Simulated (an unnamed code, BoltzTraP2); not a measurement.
# CeSi (invented, started as zincblende): band edges, effective masses and transport, part 3 of 3

Wanted: the gap, valleys, effective masses and constant-relaxation-time transport of CeSi (invented, started as zincblende).

unnamed code; DFT PBE, scalar-relativistic, plane waves, PAW.

So far, gap on the ground-state mesh (eV): step 2 (a first look on a coarse mesh) 0.232; step 3 (relaxing the structure, k-mesh 8×8×8) 0.264; step 4 (relaxing the structure, k-mesh 10×10×10) 0.264; step 6 (band mesh and path) 0.264; step 7 (curvature at the band edges) 0.264. Also hole density-of-states mass at 300 K (m_e): step 8 (transport from the interpolated bands) 11.8.

## 9. The same bands in BoltzTraP2

BoltzTraP2 reads the same dense bands, as an independent check.

This step: DFT PBE, scalar-relativistic, plane waves, PAW; rigid bands, constant relaxation time (BoltzTraP2 26.3.1).

On the command line:

```sh
> btp2 -vv -n 2 interpolate -m 3 -e -0.1 -E 0.1 boltztrap.boltztrap
> btp2 -vv -n 2 integrate interpolation.bt2 300:801:250
```

Numbers of over 12 decimals in the logs are rounded to 6 here.

Log:

```text
[... loader messages cut ...]
INFO    │ successfully loaded a VASP calculation
INFO    │ Fermi energy: 0.243152
INFO    │ Number of independent second-order linear response tensors: 1
INFO    │ Nvalence (before BANDANA) = 16.0
INFO    │ BANDANA output
INFO    │ 5 0.165830 0.201159 True
INFO    │ 6 0.200335 0.238293 True
INFO    │ 7 0.200335 0.238293 True
INFO    │ 8 0.247986 0.253010 True
INFO    │ 9 0.252442 0.256375 True
INFO    │ 10 0.252880 0.256375 True
INFO    │ 11 0.253727 0.256393 True
INFO    │ 12 0.254968 0.257456 True
INFO    │ 13 0.257153 0.278283 True
INFO    │ 14 0.257153 0.281932 True
INFO    │ 15 0.275491 0.349570 True
INFO    │ Nvalence (after BANDANA chops off low and high lying bands) = 6.0
INFO    │ there are 195 irreducible k points in the input
INFO    │ 585 irreducible k points have been requested
INFO    │ 48 unique rotations
INFO    │ 28080 total k points in the sphere
INFO    │ 729 irreducible k points have been generated
INFO    │ the interpolation took 0.236 s
INFO    │ about to save the results to <dir>
INFO    │ saving the results took 0.0633 s
INFO    │ successfully loaded a BT2 calculation
INFO    │ Fermi energy: 0.243152
INFO    │ sucessfully loaded interpolation.bt2
INFO    │ rebuilding the bands took 0.627 s
INFO    │ computing the DOS took 0.374 s
INFO    │ smoothing the DOS took 0.000641 s
INFO    │ Temperatures: [300. 550. 800.]
INFO    │ Fermi level from DFT: 0.243152
INFO    │ Refined Fermi level: 0.243153
INFO    │ Intrinsic chemical potential for each T: [0.24315294 0.2420948  0.24086025]
INFO    │ Chemical potentials: [0.18931777 0.18979209 0.19026641 0.19074073 0.19121505 0.19168937
INFO    │  ...
INFO    │ computing the FD moments took 0.0782 s
INFO    │ trace output file: interpolation.trace
INFO    │ conductivity/seebeck output file: interpolation.condtens
INFO    │ Hall coefficient output file: interpolation.halltens
INFO    │ JSON output file: interpolation.btj
```

Elapsed: 4.6 s, on 2 threads of Arm Neoverse V1, shared host; peak memory 0.42 GiB.

Resolved: 1.6 or more steps of the interpolation mesh to the thermal or Fermi wavevector, and some 400 points in the thermal shell; interpolated between the rows of .condtens and .halltens to the stated doping; x, y and z agree. Transport, by row:

```csv
T (K),"doping (cm^-3, + holes)",mu - E_VBM (eV),S x (uV/K),sigma/tau x (1/(Ω m s)),kappa_e/tau x (W/(m K s)),"R_H xyz, B along z (cm³/C)",resolved by the mesh
300,-1.00e21,0.2698,-253.7,1.15e18,7.41e12,-0.0178,yes
300,-3.00e20,0.2374,-331.7,3.97e17,3.37e12,-0.0588,yes
300,-1.00e20,0.2087,-378.8,1.44e17,3.21e12,-0.15,yes
300,-3.00e19,0.1782,-194.1,5.88e16,5.92e12,-0.0126,yes
300,-1.00e19,0.1552,256.6,5.48e16,6.29e12,0.647,yes
300,-1.00e18,0.1365,498.4,8.20e16,4.42e12,0.729,no
300,1.00e18,0.132,517.8,9.48e16,3.94e12,0.66,no
300,1.00e19,0.1134,542.8,1.81e17,2.64e12,0.378,yes
300,3.00e19,0.09,487.4,4.36e17,2.75e12,0.16,yes
300,1.00e20,0.059,391.1,1.40e18,6.55e12,0.0501,yes
300,3.00e20,0.0285,297.2,4.20e18,1.92e13,0.0168,yes
300,1.00e21,-0.0105,193.9,1.40e19,6.79e13,0.00503,yes
550,-1.00e21,0.1781,108.5,1.20e18,1.41e14,0.0299,yes
550,-3.00e20,0.1346,320.7,1.87e18,9.96e13,0.0335,yes
550,-1.00e20,0.115,342.2,2.60e18,8.11e13,0.0261,yes
550,-3.00e19,0.1067,341.4,3.03e18,7.60e13,0.023,no
550,-1.00e19,0.1045,340.7,3.15e18,7.48e13,0.0221,no
550,-1.00e18,0.1035,340.3,3.21e18,7.43e13,0.0218,no
550,1.00e18,0.1033,340.3,3.22e18,7.42e13,0.0217,no
550,1.00e19,0.1023,340,3.28e18,7.36e13,0.0213,no
550,3.00e19,0.1001,339.3,3.42e18,7.25e13,0.0205,no
550,1.00e20,0.0904,331,4.11e18,7.04e13,0.0172,yes
550,3.00e20,0.0713,309.1,5.91e18,7.27e13,0.0122,yes
550,1.00e21,0.0208,237.5,1.47e19,1.29e14,0.00496,yes
800,-1.00e21,0.1063,261.8,8.99e18,3.57e14,0.00764,yes
800,-3.00e20,0.0832,259.1,1.18e19,3.22e14,0.00605,yes
800,-1.00e20,0.0737,255,1.32e19,3.14e14,0.00546,no
800,-3.00e19,0.071,253.4,1.36e19,3.14e14,0.00531,no
800,-1.00e19,0.0702,252.9,1.37e19,3.14e14,0.00526,no
800,-1.00e18,0.0699,252.7,1.38e19,3.13e14,0.00525,no
800,1.00e18,0.0698,252.7,1.38e19,3.13e14,0.00524,no
800,1.00e19,0.0694,252.5,1.38e19,3.13e14,0.00522,no
800,3.00e19,0.0686,252,1.40e19,3.13e14,0.00518,no
800,1.00e20,0.0659,250.4,1.44e19,3.13e14,0.00502,no
800,3.00e20,0.0568,244.5,1.60e19,3.13e14,0.00453,yes
800,1.00e21,0.0299,223.8,2.19e19,3.38e14,0.00336,yes
```

Where its mesh resolves the carriers it lies within 17 µV/K of the own sums, in the mean over directions.

## 10. Summary of results

```
gap                                                      : 0.264 eV, indirect
valence-band maximum                                     : X
conduction-band minimum                                  : Γ
electron masses (mₑ)                                     : 2.8, 2.8, 2.8
hole valleys                                             : 3
hole masses along [100], from the top branch down (mₑ)   : 1.46, 1.46
hole masses along [111], from the top branch down (mₑ)   : 2.09, 1.4
Seebeck coefficient at 300 K, n-type 1e19 cm⁻³ (x, y, z) : 273, 273, 273 µV/K
Seebeck coefficient at 300 K, p-type 1e19 cm⁻³ (x, y, z) : 545, 545, 545 µV/K
```

**Reading.** CeSi (invented, started as zincblende) has an indirect gap of 0.26 eV at this level, from X to Γ. The conduction valley is nearly isotropic. A second conduction valley lies only 0.083 eV higher and fills at high doping or temperature. The valence top is 2-fold degenerate, so holes have several branches whose masses depend on direction. At 1e20 cm⁻³ and 300 K the power factor over τ is larger for holes, by a factor of 10; equal relaxation times are assumed, which favours heavy bands. At low doping and high temperature, carriers excited across this gap cut the Seebeck coefficient and raise the Lorenz number. BoltzTraP2 and the finer own interpolation differ by 2 µV/K in the median over 10 shared points, 16 at most. Semilocal functionals usually give gaps that are too small, and light masses that are too light along with them. Spin–orbit coupling is left out, which can shift and split bands of the heavier elements. The run has no spin, although the cell holds d or f elements that can carry moments. The structure was built on a prototype and is not known to exist; its stability against other structures was not tested. An elastic constant combination is negative: this structure is mechanically unstable.

[Launcher and loader lines and one remark on files are left out of these logs.]

[Logs are printed without paths, hosts, clocks, repeated set-up lines and the standing remarks that a program may print on its own settings, such as how far it seeks lower states.]

[Hosts, paths, dates, database ids (printed as entryN), source tags and the programs' standing remarks are cut or masked in the printed files.]
